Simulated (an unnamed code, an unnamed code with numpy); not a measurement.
## Al3GaN4 (alloy, x = 0.25, one random ordering in a cell of 16 atoms, cell built by hand): Seebeck coefficient, 900 K against p-type doping, fitted and tested on a withheld row

The structure was built from a prototype and need not be the compound's stable phase.

System: Al3GaN4 (alloy, x = 0.25, one random ordering in a cell of 16 atoms, cell built by hand), 3 Al, 1 Ga and 4 N in the cell, space group Amm2. Cell as run: a = 3.114, b = 5.388, c = 5.388 Å, angles 70.6, 90.0, 90.0°, 8 atoms.

Method: DFT r2SCAN, scalar-relativistic, plane waves, PAW; PAW set soft_1 (unnamed code). Settings shared by all rows: cutoff 600 eV. At 300 K and 1e18 cm⁻³ the holes give a Lorenz number of 2.30e-8 V²/K², against 1.86e-8 for one parabolic band: non-parabolic or further bands raise it, and so does an edge that the interpolation resolves poorly, so the value is rough. At 300 K and 1e18 cm⁻³ the electrons give a Lorenz number of 2.19e-8 V²/K², against 1.86e-8 for one parabolic band: non-parabolic or further bands raise it, and so does an edge that the interpolation resolves poorly, so the value is rough. Semilocal functionals usually give gaps that are too small, and light masses that are too light along with them. Spin–orbit coupling is left out, which can shift and split bands of the heavier elements.

Boltzmann transport in rigid bands with a constant relaxation time, without phonon drag. Mean of the diagonal.

Computed values, one withheld:

```
p-type doping (cm⁻³)  Seebeck coefficient, 900 K (μV/K)
            1.000e17                             1024.8
            1.000e18                              826.4
            3.000e18                              731.7
            1.000e19                              628.0
            3.000e19                              533.6
            1.000e20                              430.6
            3.000e20                                  ?
            1.000e21                              239.4
```

What Seebeck coefficient, 900 K should the row at p-type doping = 3.000e20 cm⁻³ hold? Fit a suitable law to the other rows.

**Law.** For a non-degenerate semiconductor the Seebeck coefficient moves by (k/e) ln 10 = 198 μV/K for each decade of carriers, a straight line in log10 n. Only rows with |S| over 200 μV/K (a picked bound, near the onset of degeneracy) and past any maximum of |S| are used. In symbols, S = c0 + c1 log10 n, with Seebeck coefficient, 900 K in μV/K.

**Fit.** Least squares on 7 rows: the means are 18.9934 for log10 n and 630.643 for the value; the sums about the means are Sxx = 10.5008 and Sxy = -2065.74. So c1 = Sxy/Sxx = -196.723 and c0 = 630.643 − c1 × 18.9934 = 4367.09.

```
p-type doping (cm⁻³)  log10 n  computed      fit  computed − fit
            1.000e17       17    1024.8  1022.80            2.00
            1.000e18       18     826.4   826.08            0.32
            3.000e18   18.477     731.7   732.24           -0.54
            1.000e19       19     628.0   629.35           -1.35
            3.000e19   19.477     533.6   535.52           -1.92
            1.000e20       20     430.6   432.63           -2.03
            1.000e21       21     239.4   235.91            3.49
```

The slope is -197 μV/K a decade, 99 % of the non-degenerate 198.

**Prediction.** At p-type doping = 3.000e20 cm⁻³, log10 n = 20.477, so the law predicts 338.79 μV/K. The computed value is 337.9 μV/K, 0.89 below the prediction (0.3 % of it). The row lies between fitted rows, so this is an interpolation. The miss is smaller than the rms residual of the fit, 1.94.

Wall times in the study that this comes from, which may hold more runs than are used here (unnamed code, r2SCAN, Al3GaN4, 8 atoms, k-mesh 6×4×4, cutoff 600 eV), all on 4 threads of Intel Xeon at 2.50GHz (Skylake/Cascade Lake), shared host:

| run | dense mesh | runs | wall time |
| --- | --- | --- | --- |
| SCF | – | 1 | 23 s |
| cell relaxation | – | 3 | 86 to 88 s each |
| SCF, dense-mesh levels and bands, from a saved state | 14×8×8 | 1 | 66 s |
| SCF and states at listed k-points, from a saved state | – | 1 | 46 s |

Each time is that of one step. Some steps read the files of earlier runs, which need not all be listed here.

[Launcher and loader lines and one remark on files are left out of these logs.]

[Logs are printed without paths, hosts, clocks, repeated set-up lines and the standing remarks that a program may print on its own settings, such as how far it seeks lower states.]

[Hosts, paths, dates, database ids (printed as entryN), source tags and the programs' standing remarks are cut or masked in the printed files.]
